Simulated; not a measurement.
**Te on Mg(0001), fcc start, 2x2 cell: photoemission fingerprints**

What would XPS and UPS show for Te on Mg(0001), fcc start, 2x2 cell?

Main program and level: unnamed code; DFT, PBE, plane-wave PAW, default files, scalar-relativistic, in the first sound run; inputs show where later runs differ.

## (1) The starting structure

The cell holds 4 atoms: 4 Mg. Cell: a = 3.190 Å, b = 3.190 Å, c = 22.785 Å, α = 90.0°, β = 90.0°, γ = 60.0°. It derives from Mg. Vacuum lies along c.

## (2) The clean face

The clean face is the reference for what the added atoms change.

input.yaml

```yaml
crystal:
  lattice:
    - [3.19, 0.0, 0.0]
    - [1.595, 2.7626210381, 0.0]
    - [0.0, 0.0, 22.785]
  atoms:
    - { symbol: Mg, position: [0.0, 0.0, 0.670836076] }
    - { symbol: Mg, position: [0.666666667, 0.666666667, 0.556945359] }
    - { symbol: Mg, position: [0.0, 0.0, 0.443054641] }
    - { symbol: Mg, position: [0.666666667, 0.666666667, 0.329163924] }
kpoints:
  mp_grid: { grid: [18, 18, 1] }
scf:
  occupations: { method: fermi_dirac, width: 0.05 }
  n_extra_bands: 12
hamiltonian:
  xc: pbe
  pseudopotentials: { kind: paw }
output:
  forces: true
  write_potential: true
  volumetric_format: []
  dos:
    projected: true
    de: 0.05
    e_range: [-30, 12]
    method: { smearing: { sigma: 0.1, scheme: gaussian } }
efield:
  axis: 3
  dipole_correction: true
relax:
  f_tol: 0.03
  max_steps: 50
  constraints: [{ sites: [2, 3] }]
```

The run is started by

```console
$ dft run input.yaml --threads 8 --pin off --max-ram 20480MiB --backend cpu --events-out ev --progress --plain --runs-dir out
```

Numbers of over 12 decimals in the logs are rounded to 6 here.

Log:

```text
scf.n_extra_bands = 12 over 20 filled bands (N_el = 40.0): the run solves 32 bands
Engine: dft, x86_64-unknown-linux-gnu
Pseudopotentials: kind: paw
Pseudopotential: Mg, paw, valence charge 10, recommended cutoff 420 eV (normal), Mg.paw
Functional definition: PBE
  parameter kappa = 0.804
  parameter beta = 0.066725
  exchange = pbe_x(kappa = kappa, mu = beta*pi^2/3)
  correlation = pbe_c(beta = beta)
Crystal: 4 atoms, lattice volume = 200.799 Å³
Basis set: ecut = 420 eV, 3977 PW (Γ), exchange–correlation on 48×48×320 points (8 copies of the dense FFT grid, shifted against one another)
Bands: 32, of which v1, the nominal top of the filled ones, is band 20 counted from 1 (19 counted from 0)
Symmetry: 6 space group operations
k-points: 37 of 324 (time reversal used)
Non-local potential: Mg, projectors of the file, l = 0: 3, l = 1: 2, l = 2: 1
PAW form: soft (Blöchl's): semilocal exchange-correlation on the pseudo side does not see the compensation charge
PAW one-centre angular grid: Mg, 110 points (default); XC on 64 Gauss nodes
Initial density: superposition of atomic densities (neutral atoms: chi_scale 0, normalization atom), corrected by the library's trained network
Initial wavefunctions: pseudopotential atomic-orbital guess
Functional: x = pbe(κ = 0.804, μ = 0.219515), c = pbe(β = 0.066725)
SCF iter   1: F=—  HF=-7694.609255 eV  |F-HF|=—  |Δ(HF+E_count)|=         —  Δρ=7.13e-4  dr2=4.73e-3  ethr=1.77e-3  p=0.000 e·Å  D=6.90e-14 V/Å  ΔV_dip=-0.00 eV  dr2_dipole=4.46e-8  V_vac-E_F(+/−)=3.83/3.83 eV  ⟨swp⟩=6.4  Hψ=6165  notcnv=0  defer=62
efield: sawtooth ramp at fractional position 0.9500 (placed from the atoms, in the widest stretch of the axis that holds none; the zero of the levels goes with the place), width 0.1000; the density the first Hamiltonian is built on has a dipole p = 0.000 e·Å; the dipole correction subtracts the counter field D = 6.90e-14 V/Å, which shifts the + side's vacuum level by -0.00 eV against the − side's; the planar-averaged density in the ramp window peaks in size at 5.0e-5 e/Å³
preconditioner: auto → LDOS  [metal: Δε(μ)=0.086 eV  Ē_g=7.186 eV  σ=0.050 eV  W_gap=0.35  n_scr=14 (ndim 8)  ℏωp=7.4 eV  f_vac=0.481  D(μ)=1.95/eV (n_scr^D=8)  β→1.0]
SCF iter   2: F=—  HF=-7694.609484 eV  |F-HF|=—  |Δ(HF+E_count)|=   2.28e-4  Δρ=2.75e-4  dr2=3.71e-4  ethr=1.18e-5  p=-0.000 e·Å  D=-3.93e-6 V/Å  ΔV_dip=0.00 eV  dr2_dipole=2.85e-8  V_vac-E_F(+/−)=3.79/3.79 eV  ⟨swp⟩=2.0  Hψ=1850  notcnv=0  defer=164
SCF iter   3: F=—  HF=-7694.609467 eV  |F-HF|=—  |Δ(HF+E_count)|=   1.61e-5  Δρ=1.05e-4  dr2=5.28e-5  ethr=9.26e-7  p=0.000 e·Å  D=2.17e-7 V/Å  ΔV_dip=-0.00 eV  dr2_dipole=3.44e-9  V_vac-E_F(+/−)=3.77/3.77 eV  ⟨swp⟩=3.0  Hψ=1891  notcnv=0  defer=164
iter 4 did not close the SCF: its close was put off for the readings that it lacked (scf_convergence_deferred on its scf_iter line)
SCF iter   4: F=-7694.609465 eV  HF=-7694.609464 eV  |F-HF|=4.17e-7  |Δ(HF+E_count)|=   3.18e-6  Δρ=1.62e-5  dr2=1.03e-6  ethr=1.32e-7  p=0.000 e·Å  D=8.16e-7 V/Å  ΔV_dip=-0.00 eV  dr2_dipole=2.41e-10  V_vac-E_F(+/−)=3.76/3.76 eV  ⟨swp⟩=3.0  Hψ=1864  notcnv=0  defer=164
iter 5 did not close the SCF: its close was put off for the readings that it lacked (scf_convergence_deferred on its scf_iter line)
SCF iter   5: F=-7694.609465 eV  HF=-7694.609465 eV  |F-HF|=2.46e-8  |Δ(HF+E_count)|=   7.01e-7  Δρ=4.33e-6  dr2=6.75e-8  ethr=2.57e-9  p=0.000 e·Å  D=1.81e-7 V/Å  ΔV_dip=-0.00 eV  dr2_dipole=3.66e-12  V_vac-E_F(+/−)=3.76/3.76 eV  ⟨swp⟩=2.1  Hψ=1616  notcnv=0  defer=164
SCF iter   6: F=-7694.609465 eV  HF=-7694.609465 eV  |F-HF|=2.18e-9  |Δ(HF+E_count)|=  1.46e-11  Δρ=1.92e-6  dr2=4.50e-9  ethr=1.69e-10  p=-0.000 e·Å  D=-4.88e-9 V/Å  ΔV_dip=0.00 eV  dr2_dipole=1.84e-12  V_vac-E_F(+/−)=3.76/3.76 eV  ⟨swp⟩=11.4  Hψ=7278  notcnv=0
SCF 1 converged in 6 iterations: F = -7694.609465 eV  dr2 = 4.50e-9
  greatest PAW one-centre occupation: 1.000 electrons in one spin orbital (limit 2), on the Mg atom at site 1 (counted from 0), in its partial waves of l = 0
relax step   1: F+E_penalty+E_count = -7694.60946500 eV  Δ(F+E_penalty+E_count) = +0.000e0 eV  max|allowed force component| = 4.974e-2 eV/Å  Δτ_max = 0.0000 Å  (6 SCF iters, dr2 threshold 2.25e-5 eV, accepted)
Initial density: handed on by an earlier stage of this run
Initial wavefunctions: those handed on with the density
iter 1 solved again at ethr=6.86e-6 eV; its pass at ethr=3.10e-3 eV (dr2=2.74e-3 eV) is discarded
SCF iter   1: F=—  HF=-7694.610400 eV  |F-HF|=—  |Δ(HF+E_count)|=         —  Δρ=2.56e-4  dr2=9.58e-4  ethr=6.86e-6  p=0.000 e·Å  D=2.41e-7 V/Å  ΔV_dip=-0.00 eV  dr2_dipole=1.75e-5  V_vac-E_F(+/−)=3.76/3.76 eV  ⟨swp⟩=2.4  Hψ=3967  notcnv=0  defer=173
efield: sawtooth ramp at fractional position 0.9500 (handed on by an earlier solve), width 0.1000; the density the first Hamiltonian is built on has a dipole p = 0.000 e·Å; the dipole correction subtracts the counter field D = 2.41e-7 V/Å, which shifts the + side's vacuum level by -0.00 eV against the − side's; the planar-averaged density in the ramp window peaks in size at 6.9e-6 e/Å³
preconditioner: auto → LDOS  [metal: Δε(μ)=0.022 eV  Ē_g=7.142 eV  σ=0.050 eV  W_gap=0.11  n_scr=14 (ndim 8)  ℏωp=7.4 eV  f_vac=0.478  D(μ)=2.05/eV (n_scr^D=8)  β→1.0]
SCF iter   2: F=—  HF=-7694.610328 eV  |F-HF|=—  |Δ(HF+E_count)|=   7.19e-5  Δρ=9.33e-5  dr2=1.14e-4  ethr=2.39e-6  p=-0.000 e·Å  D=-1.39e-4 V/Å  ΔV_dip=0.00 eV  dr2_dipole=2.04e-5  V_vac-E_F(+/−)=3.76/3.76 eV  ⟨swp⟩=1.8  Hψ=1146  notcnv=0  defer=173
SCF iter   3: F=—  HF=-7694.610326 eV  |F-HF|=—  |Δ(HF+E_count)|=   1.29e-6  Δρ=2.59e-5  dr2=5.73e-6  ethr=2.86e-7  p=0.000 e·Å  D=5.43e-5 V/Å  ΔV_dip=-0.00 eV  dr2_dipole=2.22e-8  V_vac-E_F(+/−)=3.76/3.76 eV  ⟨swp⟩=2.0  Hψ=1203  notcnv=0  defer=173
SCF iter   4: F=—  HF=-7694.610326 eV  |F-HF|=—  |Δ(HF+E_count)|=   7.34e-7  Δρ=5.63e-6  dr2=2.49e-7  ethr=1.43e-8  p=0.000 e·Å  D=1.01e-4 V/Å  ΔV_dip=-0.00 eV  dr2_dipole=2.31e-9  V_vac-E_F(+/−)=3.76/3.76 eV  ⟨swp⟩=2.0  Hψ=1154  notcnv=0  defer=173
SCF iter   5: F=-7694.610326 eV  HF=-7694.610326 eV  |F-HF|=3.84e-9  |Δ(HF+E_count)|=   4.16e-8  Δρ=1.44e-6  dr2=7.44e-9  ethr=2.50e-10  p=0.000 e·Å  D=1.30e-4 V/Å  ΔV_dip=-0.00 eV  dr2_dipole=9.52e-10  V_vac-E_F(+/−)=3.76/3.76 eV  ⟨swp⟩=13.9  Hψ=7284  notcnv=0
SCF 2 converged in 5 iterations: F = -7694.610326 eV  dr2 = 7.44e-9
  greatest PAW one-centre occupation: 1.000 electrons in one spin orbital (limit 2), on the Mg atom at site 2 (counted from 0), in its partial waves of l = 0
relax step   2: F+E_penalty+E_count = -7694.61032568 eV  Δ(F+E_penalty+E_count) = -8.607e-4 eV  max|allowed force component| = 1.373e-2 eV/Å  Δτ_max = 0.0300 Å  (5 SCF iters, accepted)
NSCF: frozen V_eff on 37 k-points
the band table was solved once a step of the walk had ended and its energy, with any forces and stress, was formed, with the checks that follow a solve (6765 applications of the Hamiltonian). They found nothing against the state; the energy, forces and stress were not computed again (output.eigenvalues in the input reference)
WARN: The output density's exchange-correlation potential varies sharply where the density is thin. Do not read a vacuum level from v_tot or v_xc, or from such a field of the output density. On a cell that repeats whose density bears no net charge and no dipole along the vacuum's axis use v_es (v_loc + v_h of the components); under efield.dipole_correction with no amplitude use v_es + v_field, which holds any externa [...]
SCF converged after 5 iterations
Free energy (F): -7694.610326 eV
Harris-Foulkes:  -7694.610326 eV  (|F-HF|=3.84e-9)
Internal energy: -7694.593863 eV  (E = F + TS)
E sigma→0 (E₀):  -7694.602094 eV
Entropy (-TS):   -0.016463 eV (-4.116 meV/atom)
Fermi energy:    0.592899 eV
Dipole field:    D = 0.000171 V/Å  (p = 0.000190 e·Å, saw-weighted, corrected)
Work function:   Φ+ = 3.7569 eV   Φ− = 3.7608 eV
Levels:          The Fermi level and band energies are counted from a zero that moves with the ramp; work functions are not
--- Per-component energies (eV) ---
  E_band       = -1631.482527
  E_kinetic    = 297.877345
  E_local      = -25631.497495  (includes V_loc(G=0)·N_el)
  E_nonlocal   = 383.031332
  E_hartree    = 11788.987692
  E_xc         = -112.358809
  E_vxc        = -144.879235  (∫ρ·V_xc dr)
  E_paw        = -1170.506755  (= ΣΔE_a)
  E_vpaw       = -113.982694  (= ΣTr[D̂ρ^β])
  E_aug_tail   = -0.000014  (compensation charges beyond the density's cutoff)
  E_efield     = 0.000000  (sawtooth field / dipole correction)
  E_vefield    = -0.000057  (∫n·V_field dr)
  E_ewald      = 6749.872841
  E_smearing   = -0.016463  (= −TS)
  E_closure    = -0.000000  (closes the sum)
  Σ components = -7694.610326   (vs F -7694.610326, Δ=0.00e0)
--- Forces (eV/Å), atoms counted from 1 ---
  atom   1  Mg     0.00000000    -0.00000000     0.01373064
  atom   2  Mg    -0.00000000     0.00000000    -0.01101542
  atom   3  Mg     0.00000000    -0.00000000     0.04485267
  atom   4  Mg    -0.00000000     0.00000000    -0.04757126
  max |Σ_I F_I| component: 3.38e-6 eV/Å
--- Band table (eV; the first three rows and the last of 37) ---
  k-point 0: bands = [... 16 lower, -6.0067, -5.2160, -3.9274, -2.1723, -0.4125, 1.7848, 3.3578, 4.3668, ... 8 higher]
  k-point 1: bands = [... 16 lower, -5.9456, -5.1553, -3.8673, -2.1125, -0.3558, 1.8422, 3.4164, 4.4257, ... 8 higher]
  k-point 2: bands = [... 16 lower, -5.7626, -4.9735, -3.6872, -1.9334, -0.1855, 2.0136, 3.5914, 4.6018, ... 8 higher]
  k-point 36: bands = [... 16 lower, 0.2973, 0.3234, 0.3321, 1.0002, 1.0056, 1.0143, 2.1722, 2.8225, ... 8 higher]
--- Relaxed structure (2 steps of the walk, 2 accepted, 0 SCFs on fresh bases) ---
  F+E_penalty+E_count = -7694.61032568 eV   max|allowed force component| = 1.373e-2 eV/Å
  atoms:
    - { symbol: Mg, position: [0, 0.0, 0.672154] }
    - { symbol: Mg, position: [0.666667, 0.666667, 0.557087] }
    - { symbol: Mg, position: [0.0, 0.0, 0.443054641] }
    - { symbol: Mg, position: [0.666667, 0.666667, 0.329163924] }
```

Wall time 2 s (8 threads of AMD EPYC 9B45 (Zen 5), shared host); peak memory 0.76 GiB.

The steps of the relaxation:

```
step  energy less that of the first step (eV)  largest force component (eV/Å)
   1                                   0.0000                          0.0497
   2                                  -0.0009                          0.0137
```

Forces are held to the 6 operations that the run works with; a distortion that breaks them can't arise in this run.

The atoms that moved most (Å):

```
atom     dx     dy     dz  length
 Mg1  0.000  0.000  0.030   0.030
```

Numbers from this step:

```
free energy                                    : -7694.6103 eV
energy at zero smearing                        : -7694.6021 eV
smearing term TS                               : 0.01646 eV
Fermi energy                                   : 0.5929 eV
symmetry operations                            : 6
zero of energy                                 : Fermi level
share of occupied states in no projected shell : 0.2667 of the occupied states in the window
DOS at the Fermi level                         : 2.031 states/eV/cell
work function, upper face                      : 3.757 eV
work function, lower face                      : 3.760 eV
```

The DOS has structure finer than the step of the table below, so its rows give means over 0.5 eV, whole bins alone (the curve runs from -8.32 to 6.17 eV). Peaks (eV: height): total 2.27: 3.33, 2.67: 3.45, 3.38: 3.25, 4.17: 5.11, 4.47: 4.22, 4.78: 3.36, 5.38: 4.76; Mg 3s -4.33: 1.24, -3.62: 1.46, -2.83: 1.64, -2.02: 1.58, -1.62: 1.38, -1.23: 1.35, 0.88: 0.983; Mg 3p* 2.67: 3.15, 3.38: 2.97, 4.17: 4.78, 4.47: 4.08, 4.78: 3.26, 5.38: 4.57, 5.97: 4.23.

* holds the states left over by the projection beside any projected weight of its own. Table of DOS by E, zero at the Fermi level; means over each step; values in states/eV/cell:

```
E (eV)    total    Mg 3s   Mg 3p*
  -7.5        0        0        0
  -7.0  0.00147  0.00146   5.5e-6
  -6.5    0.253    0.252  0.00102
  -6.0    0.439    0.436  0.00288
  -5.5    0.739    0.730  0.00912
  -5.0    0.735    0.723   0.0129
  -4.5    0.942    0.912   0.0296
  -4.0     1.06     1.01   0.0487
  -3.5     1.23     1.15   0.0828
  -3.0     1.26     1.12    0.133
  -2.5     1.33     1.15    0.173
  -2.0     1.63     1.30    0.332
  -1.5     1.50     1.05    0.446
  -1.0     1.93    0.987    0.941
  -0.5     1.94    0.613     1.33
   0.0     1.90    0.536     1.36
   0.5     1.56    0.465     1.10
   1.0     2.16    0.725     1.44
   1.5     2.29    0.406     1.89
   2.0     2.36    0.378     1.98
   2.5     2.73    0.342     2.39
   3.0     2.14    0.204     1.94
   3.5     2.88    0.245     2.64
   4.0     3.36    0.218     3.14
   4.5     3.54    0.134     3.41
   5.0     2.81   0.0767     2.73
   5.5     3.78    0.159     3.62
```

This run's widths, added to any smearing of the DOS itself: Gaussian 0.45 eV, Lorentzian 0.1 eV plus 0.05 an eV of depth. The intensity by binding energy, zero at the Fermi level; values in % of the maximum within 13 eV:

```
binding energy (eV)  21.2 eV  100 eV  250 eV  1486.7 eV  9251.7 eV
               -1.0     1.91    2.09    1.92       1.69       1.64
               -0.5     4.49    5.17    4.53       3.67       3.46
                0.0     40.0    49.4    40.6       28.7       25.9
                0.5     75.7    91.5    76.7       56.7       51.9
                1.0     89.8    99.5    90.4       78.0       75.0
                1.5     89.3    93.0    89.6       85.1       84.0
                2.0     98.1    98.5    98.1       97.4       97.2
                2.5     91.3    90.2    91.3       92.6       92.9
                3.0     83.4    81.8    83.3       85.4       85.8
                3.5     78.8    76.7    78.7       81.4       82.1
                4.0     75.0    72.5    74.8       78.0       78.7
                4.5     65.0    62.1    64.7       68.0       68.8
                5.0     53.1    50.0    52.8       56.0       56.8
                5.5     46.1    43.1    45.8       48.8       49.5
                6.0     31.2    28.6    30.9       33.3       33.8
                6.5     17.5    15.9    17.3       18.8       19.1
                7.0     5.73    5.25    5.67       6.10       6.20
                7.5     2.47    2.31    2.45       2.61       2.64
                8.0     1.54    1.45    1.53       1.61       1.63
```

The planar mean, electrostatic potential oscillates, so the rows of the table below give means over windows of 1 Å about each position, cut where the curve ends. Its maxima inside the range that stand out by 2 % of the span (Å: eV): 8.8: 0.937, 11.4: 0.989, 14.0: 1.01. Its minima: 7.5: -11.8, 10.1: -11.8, 12.7: -11.8, 15.4: -11.8.

From the Fermi level. Planar mean, electrostatic potential against z; means over each step:

z (Å), planar mean, electrostatic potential (eV) and a bar from the least value:
```
        0        3.8 ##############################
        1        3.8 ##############################
        2        3.8 ##############################
        3        3.8 ##############################
        4        3.7 ##############################
        5        3.6 ##############################
        6        2.2 ##########################
        7       -5.6 ########
        8       -5.5 ########
        9       -0.2 #####################
       10       -9.0 
       11       -1.2 ##################
       12       -3.3 #############
       13       -7.6 ###
       14        0.3 ######################
       15       -7.6 ###
       16       -3.4 #############
       17        2.7 ############################
       18        3.6 ##############################
       19        3.7 ##############################
       20        3.8 ##############################
       21        3.8 ##############################
       22        3.8 ##############################
```

The spectra weight each projected shell by its atomic cross section (Dirac–Hartree–Slater) and angular factor, for unpolarised light with the analyser at 54.7° from the beam. Broadening, on top of any smearing of the DOS itself: a Gaussian of 0.45 eV and a Lorentzian of 0.1 eV plus 0.05 times the binding energy (full widths), Fermi edge at 20 K. Each atom is damped by exp[−depth/(λ cos θ)], θ = 30° from the normal, λ from the universal curve. Curves are cut 10 eV under the photon energy, above any shell that the free atom's threshold puts out of reach, or at the lower edge of the window: 8.3 eV at 21.2 eV, 8.3 eV at 100 eV, 8.3 eV at 250 eV, 8.3 eV at 1486.7 eV and 8.3 eV at 9251.7 eV. Dipole terms alone, which is rough above 3 keV; no background, satellites or final-state effects.

Share of each shell in the spectrum's area (%), by photon energy:

```
 shell  21.2 eV  100 eV  250 eV  1486.7 eV  9251.7 eV
 Mg 3s     89.7    83.3    89.2       97.5       99.6
Mg 3p*     10.3    16.7    10.8        2.5        0.4
```

At the Fermi level the DOS is 2.03 states/eV a cell.

(Part 1 of 4 ends here.)

[Logs are printed without paths, hosts, clocks, repeated set-up lines and the standing remarks that a program may print on its own settings, such as how far it seeks lower states.]

[Hosts, paths, dates, database ids (printed as entryN), source tags and the programs' standing remarks are cut or masked in the printed files.]

[Maps of the electrostatic potential energy from the program leave out the sawtooth potential of an applied field or a dipole correction, so their vacuum need not be flat; work functions include it.]
